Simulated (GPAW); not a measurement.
# H/Cu(111): work function by functional and basis, part 2 of 2

Aim: the work function of both faces of H/Cu(111), and its spread over functionals and bases.

GPAW 26.7.0; GPAW, PAW setups; slab in vacuum, relaxation (the session's first sound run).

So far, upper work function (eV): step 2 (relaxation, PBE, GPAW) 5.43; step 4 (self-consistent run: xc = "LDA") 5.47; step 5 (self-consistent run: xc = "vdW-DF2", GPAW, PAW setups, GPAW) 6.09; step 6 (OptPBE vdW: xc = "optPBE-vdW", GPAW, PAW setups, GPAW) 5.76; step 7 (self-consistent run: xc = "revPBE") 5.38.

## Step 8: Self-consistent run: xc = "RPBE"

The same geometry under RPBE, to see how far the functional moves the levels against the vacuum.

The input, run.py:

```python
import json
import numpy as np
from ase import Atoms
from gpaw import GPAW, PW

slab = Atoms(
    ['Cu', 'Cu', 'Cu', 'Cu', 'H'],
    positions=[
        [0.00000, 0.00000, 8.00000],
        [1.27633, 0.73689, 10.08423],
        [2.55266, 1.47378, 12.18960],
        [0.00000, -0.00000, 14.31454],
        [-0.00000, -0.00000, 15.82219]],
    cell=[[2.55266, 0.0, 0.0], [1.27633, 2.21066, 0.0], [0.0, 0.0, 23.8827]],
    pbc=[True, True, False])

slab.calc = GPAW(mode=PW(500), xc='RPBE', kpts={'size': (14, 14, 1), 'gamma': True},
                 occupations={'name': 'fermi-dirac', 'width': 0.1}, nbands='160%',
                 convergence={'density': 1e-05}, maxiter=200,
                 poissonsolver={'dipolelayer': 'xy'},
                 symmetry={'tolerance': 1e-3}, txt='slab.txt')
result = {}
energy = slab.get_potential_energy()
fermi = slab.calc.get_fermi_level()
v = slab.calc.get_electrostatic_potential().mean((0, 1)) - fermi
n = slab.calc.get_pseudo_density().mean((0, 1))
L = slab.cell[2, 2]
z = np.arange(len(v)) * L / len(v)
low, high = slab.positions[:, 2].min(), slab.positions[:, 2].max()
below, above = np.interp([low - 5.8, high + 5.8], z, v)
slopes = [np.interp(x, z, np.gradient(v, z)) for x in (low - 5.8, high + 5.8)]
eps = np.array([[slab.calc.get_eigenvalues(k, s) for k in range(len(slab.calc.get_ibz_k_points()))]
                for s in range(slab.calc.get_number_of_spins())]) - fermi
top, bottom = eps[eps < 0].max(), eps[eps > 0].min()
dipole = slab.get_dipole_moment()[2]
print(f'energy {energy:.4f} eV, Fermi level {fermi:.4f} eV, dipole {dipole:.5f} e A')
print(f'potential 5.8 A off the faces, from the Fermi level: lower {below:.4f} eV, upper {above:.4f} eV')
print(f'slope of the potential there: lower {slopes[0]:.5f}, upper {slopes[1]:.5f} eV/A')
print(f'nearest levels on the mesh: {top:.4f} and {bottom:.4f} eV')
print('magnetic moment', round(slab.get_magnetic_moment(), 3))
result.update(energy=energy, fermi=fermi, dipole=dipole, below=below, above=above, slopes=slopes, edges=[top, bottom],
              z=z.tolist(), v=v.tolist(), n=n.tolist(), positions=slab.positions.tolist(),
              forces=slab.get_forces(apply_constraint=False).tolist(), moments=slab.get_magnetic_moments().tolist())
json.dump(result, open('result.json', 'w'))
```

Run with:

```sh
$ OMP_NUM_THREADS=1 OPENBLAS_NUM_THREADS=1 python run.py
```

Log:

```text
energy -14.3375 eV, Fermi level -0.2754 eV, dipole -0.02218 e A
potential 5.8 A off the faces, from the Fermi level: lower 4.6735 eV, upper 5.3965 eV
slope of the potential there: lower -0.00017, upper 0.00008 eV/A
nearest levels on the mesh: -0.0163 and 0.1193 eV
magnetic moment 0.0
```

Elapsed: 1.9 min, on 1 thread of Arm Neoverse V2, shared host; peak memory 0.23 GiB.

Numbers from this step:

* dipole along the normal: -0.02218 e·Å
* levels nearest the Fermi level on the mesh: -0.01631, 0.1193 eV from the Fermi level
* upper work function: 5.396 eV
* lower work function: 4.673 eV

The upper face's work function is 5.396 eV, against 5.429 eV in the first plane-wave PBE run at this geometry.

## Step 9: Real-space grid: mode = "fd"

A real-space grid is a second complete basis, so it checks the plane-wave result.

run.py, as its differences from that of step 8:

```diff
@@ -3,3 +3,3 @@
 from ase import Atoms
-from gpaw import GPAW, PW
+from gpaw import GPAW
 
@@ -16,3 +16,3 @@
 
-slab.calc = GPAW(mode=PW(500), xc='RPBE', kpts={'size': (14, 14, 1), 'gamma': True},
+slab.calc = GPAW(mode='fd', h=0.18, xc='PBE', kpts={'size': (14, 14, 1), 'gamma': True},
                  occupations={'name': 'fermi-dirac', 'width': 0.1}, nbands='160%',
```

Log:

```text
energy -16.8819 eV, Fermi level -5.1391 eV, dipole -0.01790 e A
potential 5.8 A off the faces, from the Fermi level: lower 4.8440 eV, upper 5.4342 eV
slope of the potential there: lower -0.00004, upper -0.00000 eV/A
nearest levels on the mesh: -0.0162 and 0.1173 eV
magnetic moment 0.0
```

Wall time 4.4 min (1 thread); peak memory 0.56 GiB.

This step gave:

| Property | Result |
| --- | --- |
| dipole along the normal | -0.01790 e·Å |
| levels nearest the Fermi level on the mesh | -0.01616, 0.1173 eV from the Fermi level |
| upper work function | 5.434 eV |
| lower work function | 4.844 eV |

The upper face's work function is 5.434 eV, against 5.429 eV in the first plane-wave PBE run at this geometry.

## Step 10: Atomic orbitals: mode = "lcao"

Atom-centred orbitals end a few angstrom from the surface, which tests how much the density's tail matters.

run.py, as its differences from that of step 9:

```diff
@@ -16,4 +16,4 @@
 
-slab.calc = GPAW(mode='fd', h=0.18, xc='PBE', kpts={'size': (14, 14, 1), 'gamma': True},
-                 occupations={'name': 'fermi-dirac', 'width': 0.1}, nbands='160%',
+slab.calc = GPAW(mode='lcao', basis='dzp', h=0.18, xc='PBE', kpts={'size': (14, 14, 1), 'gamma': True},
+                 occupations={'name': 'fermi-dirac', 'width': 0.1}, nbands='120%',
                  convergence={'density': 1e-05}, maxiter=200,
```

Log:

```text
energy -15.3009 eV, Fermi level -4.9391 eV, dipole -0.03441 e A
potential 5.8 A off the faces, from the Fermi level: lower 4.3793 eV, upper 5.4989 eV
slope of the potential there: lower 0.00000, upper 0.00000 eV/A
nearest levels on the mesh: -0.0754 and 0.0131 eV
magnetic moment 0.0
```

The job ended after 2.2 min (1 thread; peak memory 0.22 GiB).

This step gave:

```yaml
dipole_along_the_normal: -0.03441 e·Å
levels_nearest_the_fermi_level_on_the_mesh: -0.07541, 0.01309 eV from the Fermi level
upper_work_function: 5.499 eV
lower_work_function: 4.379 eV
```

The upper face's work function is 5.499 eV, against 5.429 eV in the first plane-wave PBE run at this geometry.

## Step 11: Cost and result by level

Times are for 1 thread of Arm Neoverse V2, shared host. Results by setting:

```tsv
no.	run	upper work function (eV)	lower work function (eV)	time	memory (GiB)
1	pw	5.429	4.848	1.8 min	0.22
2	LDA	5.470	5.210	93 s	0.22
3	vdW DF2	6.091	5.165	2.2 min	0.35
4	optPBE vdW	5.763	4.991	1.7 min	0.35
5	revPBE	5.383	4.698	2 min	0.23
6	RPBE	5.396	4.673	1.9 min	0.23
7	fd	5.434	4.844	4.4 min	0.56
8	lcao	5.499	4.379	2.2 min	0.22
```

## Step 12: Side by side

Results and costs are gathered.

This step: comparison of work functions, dipole and cost (GPAW 26.7.0).

Ladder, by row:

```tsv
step	code	work function, upper (eV)	work function, lower (eV)	dipole (e Å)	wall time (s)	peak memory (GiB)	threads
pw	GPAW	5.429	4.848	-0.01774	108.2	0.22	1
LDA	GPAW	5.47	5.21	-0.007724	93.11	0.22	1
vdW-DF2	GPAW	6.091	5.165	-0.0285	129.1	0.35	1
optPBE-vdW	GPAW	5.763	4.991	-0.0237	104.1	0.35	1
revPBE	GPAW	5.383	4.698	-0.02101	122.4	0.23	1
RPBE	GPAW	5.396	4.673	-0.02218	113.2	0.23	1
fd	GPAW	5.434	4.844	-0.0179	266	0.56	1
lcao	GPAW	5.499	4.379	-0.03441	131.9	0.22	1
```

## Step 13: Outcome

| Item | Value |
| --- | --- |
| work function, upper and lower face | 5.429 and 4.848 eV |
| dipole along the normal | -0.0177 e Å |

What this shows: With plane waves and PBE the work function is 5.43 eV on the upper face and 4.85 eV on the lower. The two faces differ by 0.58 eV, the step that the slab's dipole makes (e p/(ε0 A) gives 0.57 eV), so the dipole layer is needed. Over the sound runs of the table the upper face's work function spans 5.383 (revPBE) to 6.091 eV (vdW-DF2). The cell of 5.64 Å² holds one H, started on one chosen site; other sites and coverages weren't tried. The in-plane lattice was kept as typed, which isn't the functional's own and leaves some strain; spin-orbit coupling and temperature are left out.

[Logs are printed without paths, hosts, clocks, repeated set-up lines and the standing remarks that a program may print on its own settings, such as how far it seeks lower states.]

[Hosts, paths, dates, database ids (printed as entryN), source tags and the programs' standing remarks are cut or masked in the printed files.]
